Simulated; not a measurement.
**SnC (honeycomb multilayer): the gap up the ladder of methods**

Aim: the gap of SnC (honeycomb multilayer) at several levels of theory on one structure, with the time that each takes.

Main program and level: unnamed code; density functionals, hybrids and G0W0, plane waves, PAW.

Most raw output is cut from this account.

### Step 1. The starting structure

The cell holds 4 atoms: 2 Sn and 2 C. Its edges and angles: a = 3.686 Å, b = 3.686 Å, c = 28.100 Å, α = 90.0°, β = 90.0°, γ = 120.0°. Regions: layer 1 (SnC-hc), 2 atoms (1 Sn and 1 C); layer 2 (SnC-hc), 2 atoms (1 Sn and 1 C). Vacuum lies along c.

The structure was relaxed with PBEsol-D3(BJ). The runs that relaxed it are not among those shown. The Coulomb interaction is cut off across the vacuum.

The logs state that the PAW files were generated under PBE.

### Step 2. PBEsol on the 6×6×1 mesh

Levels along a band path and on the mesh show where this functional puts the band edges.

This step: DFT, PBEsol, plane waves, PAW; PAW set soft_1.

input.yaml

```yaml
crystal:
  lattice:
    - [3.6860848955, 0.0, 0.0]
    - [-1.8430424477, 3.19224316, 0.0]
    - [0.0, 0.0, 28.1]
  atoms:
    - { symbol: Sn, position: [0.3333333333, 0.6666666667, 0.4568377378] }
    - { symbol: C, position: [0.6666666667, 0.3333333333, 0.4578987507] }
    - { symbol: Sn, position: [0.6666666667, 0.3333333333, 0.5431622622] }
    - { symbol: C, position: [0.3333333333, 0.6666666667, 0.5421012493] }
  periodic: [true, true, false]
kpoints:
  mp_grid: { grid: [6, 6, 1] }
  band_path:
    path:
      - [0, 0, 0]
      - [0.5, 0, 0]
      - [0.3333333333333, 0.3333333333333, 0]
      - [0, 0, 0]
    npoints: 10
hamiltonian:
  xc: pbesol
  pseudopotentials: { kind: paw, paw: { folder: soft_1 }, xc_functional: pbe }
scf:
  occupations: { method: fermi_dirac, width: 0.02 }
  n_extra_bands: 5
output:
  eigenvalues: true
  write_density: true
  write_potential: true
  elf: true
  volumetric_format: npy
```

Launch:

```
$ dft run input.yaml --threads 4 --pin off --max-ram 17510MiB --backend cpu --events-out ev --progress --plain --runs-dir out
```

It took 3 s on 4 threads of Arm Neoverse V1, shared host; peak memory 0.58 GiB; 11 s of CPU time.

This step gave:

```yaml
filled_bands: 18
gap: 0.8428 eV
valence_top_at: k = (0.200, 0.200, 0.000)
conduction_bottom_at: Γ
least_direct_gap: 1.304 eV
cell_height: 28.1 Å
thickness_between_outer_atoms: 2.426 Å
ionisation_potential_top_face: 4.215 eV
electron_affinity_top_face: 3.372 eV
```

Over mesh and path the gap is 0.843 eV, from k = (0.200, 0.200, 0.000) to k = Γ. The least direct gap found is 1.304 eV, at k = Γ. On the 6×6×1 mesh alone the same run gives 0.885 eV, so that mesh misses an edge of PBEsol: 0.885 − 0.843 = +0.042 eV. The program's warnings for this run: xc potential rough in thin density.

### Step 3. PBEsol+SOC on the 6×6×1 mesh

This run has two-component orbitals with spin-orbit coupling.

This step: DFT, PBEsol with spin-orbit coupling, plane waves, PAW; PAW set soft_1.

input.yaml

```yaml
crystal:
  lattice:
    - [3.6860848955, 0.0, 0.0]
    - [-1.8430424477, 3.19224316, 0.0]
    - [0.0, 0.0, 28.1]
  atoms:
    - { symbol: Sn, position: [0.3333333333, 0.6666666667, 0.4568377378] }
    - { symbol: C, position: [0.6666666667, 0.3333333333, 0.4578987507] }
    - { symbol: Sn, position: [0.6666666667, 0.3333333333, 0.5431622622] }
    - { symbol: C, position: [0.3333333333, 0.6666666667, 0.5421012493] }
  periodic: [true, true, false]
kpoints:
  mp_grid: { grid: [6, 6, 1] }
  band_path:
    path:
      - [0.0, 0.0, 0.0]
      - [0.5, 0.0, 0.0]
      - [0.3333333333, 0.3333333333, 0.0]
      - [0.2, 0.2, 0.0]
    npoints: 1
hamiltonian:
  xc: pbesol
  pseudopotentials: { kind: paw_fr, paw: { folder: soft_1 }, xc_functional: pbe }
scf:
  occupations: { method: fermi_dirac, width: 0.02 }
  n_extra_bands: 10
magnetization:
  noncollinear: true
  spin_orbit: true
output:
  eigenvalues: true
```

It took 12 s on 4 threads; peak memory 1.2 GiB; 47 s of CPU time.

This step gave:

| Property | Result |
| --- | --- |
| gap | 0.8473 eV |
| valence top at | k = (0.200, 0.200, 0.000) |
| conduction bottom at | Γ |
| least direct gap | 1.274 eV |
| cell height | 28.1 Å |
| thickness between outer atoms | 2.426 Å |
| ionisation potential (top face) | 4.218 eV |
| electron affinity (top face) | 3.371 eV |

Over mesh and listed points the gap is 0.847 eV, from k = (0.200, 0.200, 0.000) to k = Γ. The least direct gap found is 1.274 eV, at k = Γ. On the 6×6×1 mesh alone the same run gives 0.889 eV, so that mesh misses an edge of PBEsol+SOC: 0.889 − 0.847 = +0.042 eV. PBEsol+SOC against PBEsol: 0.847 − 0.843 = +0.004 eV, with the same mesh, set of files (read in its fully relativistic form for the spin-orbit run) and cutoff, and both edges at the same k points. The spin-orbit run sees mesh and listed points alone, so its gap is an upper bound: the coupling can move an edge off these points, and the change over the zone, its sign included where it is small, is not known.

### Step 4. HSE06 on the 6×6×1 mesh

HSE06 mixes in a quarter of exact exchange at short range.

This step: DFT, HSE06, plane waves, PAW; PAW set soft_1.

Edit input.yaml of step 3 so:

```diff
@@ -21,10 +21,7 @@
 hamiltonian:
-  xc: pbesol
-  pseudopotentials: { kind: paw_fr, paw: { folder: soft_1 }, xc_functional: pbe }
+  xc: hse06
+  pseudopotentials: { kind: paw, paw: { folder: soft_1 } }
 scf:
-  occupations: { method: fermi_dirac, width: 0.02 }
-  n_extra_bands: 10
-magnetization:
-  noncollinear: true
-  spin_orbit: true
+  occupations: { method: fixed }
+  n_extra_bands: 5
 output:
```

Elapsed: 74 s, on 4 threads; peak memory 4.3 GiB; 4.6 min of CPU time.

Numbers from this step:

```yaml
gap: 1.683 eV
valence_top_at: k = (0.200, 0.200, 0.000)
conduction_bottom_at: Γ
least_direct_gap: 2.134 eV
ionisation_potential_top_face: 4.520 eV
electron_affinity_top_face: 2.838 eV
exact_exchange_fraction: 0.25
```

Over mesh and listed points the gap is 1.683 eV, from k = (0.200, 0.200, 0.000) to k = Γ. The least direct gap found is 2.134 eV, at k = Γ. On the 6×6×1 mesh alone the same run gives 1.715 eV, so that mesh misses an edge of HSE06: 1.715 − 1.683 = +0.032 eV. HSE06 against PBEsol: 1.683 − 0.843 = +0.840 eV, with the same mesh, files and cutoff, and both edges at the same k points.

### Step 5. G0W0@PBEsol, 6×6×1 mesh, 393 empty bands, screening to 65 eV, PAW set soft_1 files

G0W0 replaces the xc potential by a self-energy built once from the orbitals of the start. Levels are corrected in the window of bands that the input names, at points of the mesh.

This step: G0W0 on PBEsol, plane waves, PAW; PAW set soft_1.

input.yaml

```yaml
crystal:
  lattice:
    - [3.6860848955, 0.0, 0.0]
    - [-1.8430424477, 3.19224316, 0.0]
    - [0.0, 0.0, 28.1]
  atoms:
    - { symbol: Sn, position: [0.3333333333, 0.6666666667, 0.4568377378] }
    - { symbol: C, position: [0.6666666667, 0.3333333333, 0.4578987507] }
    - { symbol: Sn, position: [0.6666666667, 0.3333333333, 0.5431622622] }
    - { symbol: C, position: [0.3333333333, 0.6666666667, 0.5421012493] }
  periodic: [true, true, false]
kpoints:
  mp_grid: { grid: [6, 6, 1] }
hamiltonian:
  xc: pbesol
  pseudopotentials: { kind: paw, paw: { folder: soft_1 }, xc_functional: pbe }
scf:
  occupations: { method: fixed }
  convergence: { dr2_threshold: 1.0e-10 }
gw:
  n_empty_bands: 393
  ecut_chi: 65.0
  qp_bands: [v2, c2]
  qp_kpoints: band_edges
  screening: { model: contour_deformation }
```

It took 2 min on 4 threads; peak memory 2.3 GiB; 7.8 min of CPU time.

This step gave:

- bands summed: 411
- plane waves in the screening matrix: 427
- G0W0 gap over the corrected points: 1.708 eV
- k of the valence top: 0.1667, 0.1667, 0
- k of the conduction bottom: 0, 0, 0
- starting gap on the mesh: 0.8847 eV
- Z at the valence top: 0.7002
- Z at the conduction bottom: 0.7250
- least direct G0W0 gap over the corrected points: 2.074 eV

Over all 7 irreducible mesh points the G0W0 gap is 1.708 eV, from k = (0.167, 0.167, 0.000) to k = Γ. The PBEsol gap of this run on the mesh is 0.885 eV. The two states that bound the G0W0 gap lie that far apart at the start, so the correction of the gap is 1.708 − 0.885 = +0.823 eV.

### Step 6. Gap and time by level

Each gap is the least one over the points named; times are wall times on shared hosts, not benchmarks. A G0W0 time includes the run's own self-consistent start. Runs with listed points see these and the mesh alone, so an edge that moves elsewhere is missed. Rows marked * are further runs, not shown as steps, whose inputs differ from the G0W0 step on the same start in the columns given; solver thresholds can differ too.

| level | mesh | files, cutoff | bands summed, screening | points | gap (eV) | valence top | conduction bottom | least direct gap (eV) | time |
| --- | --- | --- | --- | --- | --- | --- | --- | --- | --- |
| PBEsol | 6×6×1 | soft_1 PAW, 420 eV | - | mesh and path | 0.843 | (0.200, 0.200, 0.000) | Γ | 1.304 | 3 s |
| PBEsol+SOC | 6×6×1 | soft_1 PAW, 420 eV | - | mesh and listed points | 0.847 | (0.200, 0.200, 0.000) | Γ | 1.274 | 12 s |
| HSE06 | 6×6×1 | soft_1 PAW, 420 eV | - | mesh and listed points | 1.683 | (0.200, 0.200, 0.000) | Γ | 2.134 | 74 s |
| G0W0@PBEsol* | 6×6×1 | soft_1 PAW, 420 eV | 180, 36 eV | all 7 irreducible mesh points | 1.549 | (0.167, 0.167, 0.000) | Γ | 1.836 | 29 s |
| G0W0@PBEsol | 6×6×1 | soft_1 PAW, 420 eV | 411, 65 eV | all 7 irreducible mesh points | 1.708 | (0.167, 0.167, 0.000) | Γ | 2.074 | 2 min |

### Step 7. What came out

| Property | Result |
| --- | --- |
| PBEsol, over mesh and path | 0.843 eV |
| PBEsol+SOC, over mesh and listed points | 0.847 eV |
| HSE06, over mesh and listed points | 1.683 eV |
| G0W0@PBEsol (411 bands, 6×6×1), over all 7 irreducible mesh points | 1.708 eV |
| known limits | finite bands, screening cutoff and k mesh; no spin-orbit coupling in G0W0; screening cutoff under 40 eV in some runs |

**Reading.** The rows run from 0.843 eV (PBEsol) to 1.708 eV (G0W0@PBEsol (411 bands, 6×6×1)). They differ in bands and screening cutoff of G0W0 and the points over which the gap was sought as well as in level, so only pairs that share these are like for like. PBEsol+SOC against PBEsol: 0.847 − 0.843 = +0.004 eV, with the same mesh, set of files (read in its fully relativistic form for the spin-orbit run) and cutoff, and both edges at the same k points. The spin-orbit run sees mesh and listed points alone, so its gap is an upper bound: the coupling can move an edge off these points, and the change over the zone, its sign included where it is small, is not known. HSE06 against PBEsol: 1.683 − 0.843 = +0.840 eV, with the same mesh, files and cutoff, and both edges at the same k points. G0W0@PBEsol (411 bands, 6×6×1) moves the gap of its own start on the mesh by 1.708 − 0.885 = +0.823 eV, between the same two levels. Over mesh and path, PBEsol puts the valence top at k = (0.200, 0.200, 0.000), where no G0W0 correction was computed. The G0W0 gap over the whole zone is therefore not known from this run; at its settings it can only be equal to or under the 1.708 eV found, and no correction is carried over from another point. For the start itself the gap is 0.843 eV over mesh and path and 0.885 eV on the mesh of the G0W0 run. What spin-orbit coupling does to the G0W0 levels was not computed, so no sum with the G0W0 gap is formed. For G0W0@PBEsol: from 180 bands and 36 eV to 411 bands and 65 eV the gap moves by 1.708 − 1.549 = +0.159 eV; bands and screening cutoff rise together, so their parts are not told apart. Two runs can't test a law of convergence, so the limit is not known. The G0W0 runs are scalar-relativistic. No pair of G0W0 runs that differ in the mesh alone is shown (6×6×1 is a supercell whose nearest images lie 22 Å apart), so the error from the mesh is not known here. G0W0 is shown with one set of atomic data (soft_1 PAW), so the error from the files is not known here. A screening cutoff under 40 eV is crude: G0W0@PBEsol with 180 bands at 36 eV. Here neighbouring layers have come within bonding distance, so this is no stack of separate sheets.

[Paths, hosts, dates, memory and timing lines, banners, echoed tables and standing remarks are left out of the program output.]

[Logs are printed without paths, hosts, clocks, repeated set-up lines and the standing remarks that a program may print on its own settings, such as how far it seeks lower states.]

[Runs of the session that timed out or met a known fault of the program may be left out.]

[Cells called generated may have been cut or substituted from an entry of the Crystallography Open Database or the Materials Project.]

[Hosts, paths, dates, database ids (printed as entryN), source tags and the programs' standing remarks are cut or masked in the printed files.]
